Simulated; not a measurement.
# Quasiparticle gap of SnC (honeycomb monolayer), part 2 of 2

Wanted: the fundamental gap of SnC (honeycomb monolayer) with a many-body correction, and what it costs.

PBE, then G0W0 on it, plane waves, PAW. Known limits of the many-body steps: not at the basis limit; coarse mesh for a sheet; no spin-orbit coupling.

So far. Step 2 (Bands along the symmetry lines): The gap is indirect, with the least direct gap 0.67 eV higher.

### Step 3. G0W0 on the 6×6×1 mesh

Now the one-shot GW correction: screening in the RPA, then the self-energy of the levels asked for. This step takes PAW set soft_1 files.

This step: G0W0 on PBE, plane waves, PAW; PAW set soft_1.

input.yaml reads:

```yaml
crystal:
  lattice:
    - [3.5943017219, 0.0, 0.0]
    - [-1.7971508609, 3.1127566001, 0.0]
    - [0.0, 0.0, 23.2]
  atoms:
    - { symbol: Sn, position: [0.3333333333, 0.6666666667, 0.4999116501] }
    - { symbol: C, position: [0.6666666667, 0.3333333333, 0.5000883499] }
  periodic: [true, true, false]
kpoints:
  mp_grid: { grid: [6, 6, 1] }
hamiltonian:
  xc: pbe
  pseudopotentials: { kind: paw, paw: { folder: soft_1 } }
scf:
  occupations: { method: fixed }
  convergence: { dr2_threshold: 1.0e-10 }
gw:
  n_empty_bands: 503
  ecut_chi: 90.0
  qp_bands: [v2, c2]
  qp_kpoints: band_edges
  screening: { model: contour_deformation }
```

On the command line:

```
dft run input.yaml --threads 4 --pin off --max-ram 17510MiB --backend cpu --events-out ev --progress --plain --runs-dir out
```

Numbers of over 12 decimals in the logs are rounded to 6 here.

What it wrote:

```text
[...]
Crystal: 2 atoms, lattice volume = 259.566 Å³
Basis set: ecut = 420 eV, 4985 PW (Γ)
Bands: 13, of which v1, the nominal top of the filled ones, is band 9 counted from 1 (8 counted from 0)
Symmetry: 6 space group operations
[...]
k-points: 7 of 36 (time reversal used)
[...]
SCF iter   1: F=—  HF=-6275.108720 eV  |F-HF|=—  |Δ(HF+E_count)|=         —  Δρ=4.63e-2  dr2=9.90e0  ethr=3.10e-3  ⟨swp⟩=7.4  Hψ=604  notcnv=0  defer=14
[...]
SCF iter  12: F=-6272.571377 eV  HF=-6272.571377 eV  |F-HF|=3.18e-11  |Δ(HF+E_count)|=  1.18e-10  Δρ=1.08e-7  dr2=4.14e-11  ethr=1.00e-12  ⟨swp⟩=12.0  Hψ=555  notcnv=0
SCF 1 converged in 12 iterations: F = -6272.571377 eV  dr2 = 4.14e-11
[...]
NSCF: frozen V_eff on 7 k-points
G₀W₀ screening: q 1/7
[... further progress lines ...]
SCF converged after 12 iterations
Free energy (F): -6272.571377 eV
[...]
Internal energy: -6272.571377 eV  (E = F + TS)
E sigma→0 (E₀):  -6272.571377 eV
Fermi energy:    -4.532275 eV
[...]
--- Band table (eV; the first three rows and the last of 7) ---
  k-point 0: bands = [... 5 lower, -16.8627, -7.4935, -5.2041, -5.2041, -3.6086, -0.6070 (-0.6104°), -0.5626, 0.5953]
  k-point 1: bands = [... 5 lower, -16.5116, -7.3473, -7.0951, -5.7891, -2.3233, -0.4045 (-0.4054°), -0.1115, 0.7749]
  k-point 2: bands = [... 5 lower, -15.5079, -10.1495, -6.7089, -6.0157, -1.7641, -1.1949, 0.6249, 1.5528]
  k-point 6: bands = [... 5 lower, -14.0405, -11.6764, -9.1466, -4.5323, -2.4952, 0.6020, 1.8477, 2.7182]
  ° read free of the cell's end (the report's vacuum.weakly_bound_levels)
--- G₀W₀: contour deformation, 7 samples at zero and on the imaginary axis and 2 off it, 36 q-points, 503 empty bands' worth ---
  eigenvalues of the whole cell's RPA ε∞ on this k-mesh (on a slab, of 1 + 4πα/V) = 1.1197, 3.4288, 3.4288; static W/v taken at q = 0 is 0.524331
  gw.qp_kpoints: band_edges: 6 of 7 stored k-points solved, in 1 pass; an edge of the gap read off the rows below is read off those points alone
    valence top: of the k-points left out ik 5 came nearest to being solved in a further pass, in band 9 (counted from 1, as in the quasiparticle table): it holds the edge there only if its correction is more favourable than any solved in that band by at least 0.633 eV; those differ by 0.168 eV
    conduction bottom: of the k-points left out ik 5 came nearest to being solved in a further pass, in band 10 (counted from 1, as in the quasiparticle table): it holds the edge there only if its correction is more favourable than any solved in that band by at least 1.290 eV; those differ by 0.306 eV
    ik  band        ε_KS         Σx   Σc(E_QP)       V_xc       Z   E_QP_lin       E_QP  E_QP is
     0     8     -5.2041   -18.6677     1.6364   -16.5864  0.6983    -5.6592    -5.6490  root
     0     9     -5.2041   -18.6677     1.6364   -16.5864  0.6983    -5.6592    -5.6490  root
     0    10     -3.6086   -10.1190    -3.3508   -14.0689  0.7175    -2.9897    -3.0095  root
     0    11     -0.6070    -1.7802    -1.8670    -3.7822  0.8204    -0.4713    -0.4720  root
     1     8     -7.0951   -14.4680     2.7685   -11.1075  0.6185    -7.7243    -7.6871  root
     1     9     -5.7891   -18.3358     1.8327   -16.0208  0.6931    -6.2844    -6.2713  root
     1    10     -2.3233    -8.8756    -3.4451   -12.8722  0.7109    -1.7538    -1.7718  root
     1    11     -0.4045    -3.6866    -2.8622    -6.8798  0.7382    -0.0640    -0.0734  root
     2     8     -6.7089   -17.9894     2.1960   -15.2692  0.6815    -7.2509    -7.2330  root
     2     9     -6.0157   -14.4506     2.0952   -11.7560  0.6600    -6.6430    -6.6150  root
     2    10     -1.7641    -8.8947    -3.8899   -13.3643  0.7103    -1.1635    -1.1845  root
     2    11     -1.1949    -7.0248    -3.7180   -11.1797  0.6849    -0.7458    -0.7580  root
     3     8     -7.0942   -17.8638     2.3505   -14.9773  0.6770    -7.6498    -7.6301  root
     3     9     -5.0818   -14.9339     1.6597   -12.7506  0.6760    -5.6218    -5.6054  root
     3    10     -2.3156    -6.8114    -3.2336   -10.3641  0.7176    -1.9912    -1.9965  root
     3    11     -1.8290    -9.2404    -3.9174   -13.7413  0.7144    -1.2245    -1.2454  root
     4     8     -7.0291   -17.6291     2.2284   -14.8589  0.6753    -7.5903    -7.5708  root
     4     9     -6.3475   -14.4283     2.2971   -11.5239  0.6492    -6.9863    -6.9549  root
     4    10     -1.1859    -7.7351    -3.8077   -12.0849  0.6963    -0.6245    -0.6439  root
     4    11     -0.7655    -6.6666    -3.8642   -10.9862  0.6756    -0.2940    -0.3101  root
     6     8     -9.1466   -16.9430     3.1608   -13.2286  0.6259    -9.7293    -9.7003  root
     6     9     -4.5323   -15.4065     1.4269   -13.5400  0.6779    -4.9822    -4.9719  root
     6    10     -2.4952    -6.8316    -3.2775   -10.4020  0.7201    -2.1979    -2.2023  root
     6    11      0.6020    -8.7067    -5.0967   -14.4555  0.6371     1.2901     1.2540  root
```

It took 3.5 min on 4 threads of Arm Neoverse V1, shared host; peak memory 4.3 GiB; 14 min of CPU time.

Numbers from this step:

| Quantity | Value |
| --- | --- |
| bands summed | 512 |
| plane waves in the screening matrix | 497 |
| q-points in the mesh | 36 |
| G0W0 gap on the mesh | 1.962 eV |
| k of the valence top | 0.3333, 0.3333, 0 |
| k of the conduction bottom | 0, 0, 0 |
| starting gap on the mesh | 0.9237 eV |
| Z at the valence top | 0.6779 |
| Z at the conduction bottom | 0.7175 |
| least direct G0W0 gap on the computed points | 2.639 eV |

The gap on the mesh goes from 0.92 eV to 1.96 eV, a correction of +1.04 eV. Between the two edge states, bare exchange in place of the xc potential would open the gap by 5.82 eV, and correlation takes back 4.78 eV.

Limits: finite bands, cutoff and mesh; coarse mesh for a sheet; no spin-orbit coupling. v1 is the top filled band, c1 the lowest empty one. The levels before and after the correction (eV, zero at the valence-band top of each column):

|  | conduction bottom | valence top |
| --- | --- | --- |
| Kohn-Sham | 0.92 | 0.00 |
| G0W0 | 1.96 | 0.00 |

```
                        level  occupation  energy (eV)
Kohn-Sham             Γ v2-v1           2       -0.672
Kohn-Sham                Γ c1           0        0.924
Kohn-Sham                Γ c2           0        3.925
Kohn-Sham  (0.333 0.333 0) v2           2       -4.614
Kohn-Sham  (0.333 0.333 0) v1           2        0.000
Kohn-Sham  (0.333 0.333 0) c1           0        2.037
Kohn-Sham  (0.333 0.333 0) c2           0        5.134
     G0W0             Γ v2-v1           2       -0.677
     G0W0                Γ c1           0        1.962
     G0W0                Γ c2           0        4.500
     G0W0  (0.333 0.333 0) v2           2       -4.728
     G0W0  (0.333 0.333 0) v1           2        0.000
     G0W0  (0.333 0.333 0) c1           0        2.770
     G0W0  (0.333 0.333 0) c2           0        6.226
```

How the two edges are built up, in eV (the quasiparticle level is the starting level plus Σx plus Σc less Vxc):

```
 run               edge  start      Σx     Σc     Vxc     Z     QP
G0W0        valence top  -4.53  -15.41   1.43  -13.54  0.68  -4.97
G0W0  conduction bottom  -3.61  -10.12  -3.35  -14.07  0.72  -3.01
```

### Step 4. Spin-orbit coupling

Spin-orbit coupling can split or shift the edges; a non-collinear run measures by how much.

This step: DFT, PBE with spin-orbit coupling, plane waves, PAW; PAW set soft_1.

input.yaml reads:

```yaml
crystal:
  lattice:
    - [3.5943017219, 0.0, 0.0]
    - [-1.7971508609, 3.1127566001, 0.0]
    - [0.0, 0.0, 23.2]
  atoms:
    - { symbol: Sn, position: [0.3333333333, 0.6666666667, 0.4999116501] }
    - { symbol: C, position: [0.6666666667, 0.3333333333, 0.5000883499] }
  periodic: [true, true, false]
kpoints:
  mp_grid: { grid: [9, 9, 1] }
  band_path:
    path:
      - [0, 0, 0]
      - [0.5, 0, 0]
      - [0.3333333333333, 0.3333333333333, 0]
      - [0, 0, 0]
    npoints: 10
hamiltonian:
  xc: pbe
  pseudopotentials: { kind: paw_fr, paw: { folder: soft_1 } }
scf:
  occupations: { method: fermi_dirac, width: 0.02 }
  n_extra_bands: 8
magnetization:
  noncollinear: true
  spin_orbit: true
output:
  eigenvalues: true
```

What it wrote:

```text
[...]
non-collinear run that drives no moment, with spin-orbit: no starting moment large enough to seed its density (crystal.atoms[].spin), no starting occupations that ask for one, no magnetisation constraint and no magnetic field, so the semilocal B_xc is pinned to zero
Crystal: 2 atoms, lattice volume = 259.566 Å³
Basis set: ecut = 420 eV, 4985 PW (Γ)
Bands: 26, of which v1, the nominal top of the filled ones, is band 18 counted from 1 (17 counted from 0)
Symmetry: 6 space group operations + 6 with time reversal
[...]
k-points: 12 of 81 (time reversal used)
Projection manifold: j_resolved (fully-relativistic pseudo-atomic orbitals)
[...]
SCF iter   1: F=—  HF=-6277.240600 eV  |F-HF|=—  |Δ(HF+E_count)|=         —  Δρ=4.61e-2  dr2=9.81e0  dr2_m=0.00e0 (ungated)  ethr=3.10e-3  |M|=0.00e0 ∫|m|=0.00e0 μB  |m|>n=0.0e0 m-floor=0.0e0 τ_xc=0.0e0  β_m=0.30  ⟨swp⟩=19.3  Hψ=3358  notcnv=0
[...]
SCF iter   9: F=-6274.724678 eV  HF=-6274.724678 eV  |F-HF|=1.21e-9  |Δ(HF+E_count)|=   9.57e-8  Δρ=1.57e-6  dr2=5.17e-9  dr2_m=0.00e0 (ungated)  ethr=5.56e-10  |M|=0.00e0 ∫|m|=0.00e0 μB  |m|>n=0.0e0 m-floor=0.0e0 τ_xc=0.0e0  ⟨swp⟩=20.1  Hψ=2490  notcnv=0
SCF 1 converged in 9 iterations: F = -6274.724678 eV  dr2 = 5.17e-9
[...]
SCF converged after 9 iterations
Magnetization: |M| = 0.0000 μB,  M = (+0.0000, +0.0000, +0.0000) μB
Absolute magnetization: 0.0000 μB (∫|m|)
  site 0: m = (+0.0000, +0.0000, +0.0000) μB, |m| = 0.0000 μB  (R = 0.86 Å)
  site 1: m = (+0.0000, +0.0000, +0.0000) μB, |m| = 0.0000 μB  (R = 0.86 Å)
Free energy (F): -6274.724678 eV
[...]
Internal energy: -6274.724678 eV  (E = F + TS)
E sigma→0 (E₀):  -6274.724678 eV
Fermi energy:    -4.067498 eV
[...]
--- Band table (eV; the first three rows and the last of 12) ---
  k-point 0: bands = [... 14 lower, -5.2772, -5.2772, -5.1590, -5.1590, -3.6102, -3.6102, -0.6059 (-0.6093°), -0.6059 (-0.6093°), ... 4 higher]
  k-point 1: bands = [... 14 lower, -6.4291, -6.4277, -5.5023, -5.5022, -2.7856, -2.7855, -0.4710 (-0.4733°), -0.4699 (-0.4722°), ... 4 higher]
  k-point 2: bands = [... 14 lower, -6.8135, -6.8124, -6.1230, -6.1228, -2.0002, -1.9998, -0.4698 (-0.4699°), -0.4683 (-0.4683°), ... 4 higher]
  k-point 11: bands = [... 14 lower, -9.2773, -9.0465, -4.5457, -4.5334, -2.5136, -2.5017, 0.5956, 0.5996, ... 4 higher]
  ° read free of the cell's end (the report's vacuum.weakly_bound_levels)
```

It took 15 s on 4 threads; peak memory 0.91 GiB; 55 s of CPU time.

Numbers from this step:

```
filled bands                    : 18
gap                             : 0.9231 eV
valence top at                  : K
conduction bottom at            : Γ
least direct gap                : 1.549 eV
cell height                     : 23.2 Å
thickness between outer atoms   : 0.004099 Å
ionisation potential (top face) : 4.540 eV
electron affinity (top face)    : 3.617 eV
```

The gap is that of PBE.

With spin-orbit coupling the PBE gap goes from 0.924 eV to 0.923 eV, a change no larger than that of the mesh.

### Step 5. Summary of results

| Quantity | Value |
| --- | --- |
| PBE gap | 0.92 eV, indirect |
| G0W0 gap on the mesh | 1.96 eV, from k = (0.333, 0.333, 0.000) to k = Γ |
| with the spin-orbit change | 1.96 eV |
| GW settings | 6×6×1 mesh, 503 empty bands, screening to 90 eV, PAW set soft_1 files |
| known limits | not at the basis limit; coarse mesh for a sheet |

**Reading.** The correction moves the gap on the mesh from 0.92 eV to 1.96 eV (+1.04 eV): the valence edge shifts by −0.44 eV and the conduction edge by +0.60 eV on the run's own scale; in a sheet such absolute shifts are far from their band limit. Z is 0.68 and 0.72 at the edges. The GW step took 3.5 min, about 92 times the 2.3 s of the PBE step. Bands and cutoff are finite, so the gap is not at the basis limit. The miss can reach some tenths of an eV and take either sign; the mesh is an error of its own. The mesh in the plane is coarse for a sheet; gap and any exciton binding can still move on denser ones.

[Paths, hosts, dates, memory and timing lines, banners, echoed tables and standing remarks are left out of the program output.]

[Logs are printed without paths, hosts, clocks, repeated set-up lines and the standing remarks that a program may print on its own settings, such as how far it seeks lower states.]

[Runs of the session that timed out or met a known fault of the program may be left out.]

[Cells called generated may have been cut or substituted from an entry of the Crystallography Open Database or the Materials Project.]

[Hosts, paths, dates, database ids (printed as entryN), source tags and the programs' standing remarks are cut or masked in the printed files.]
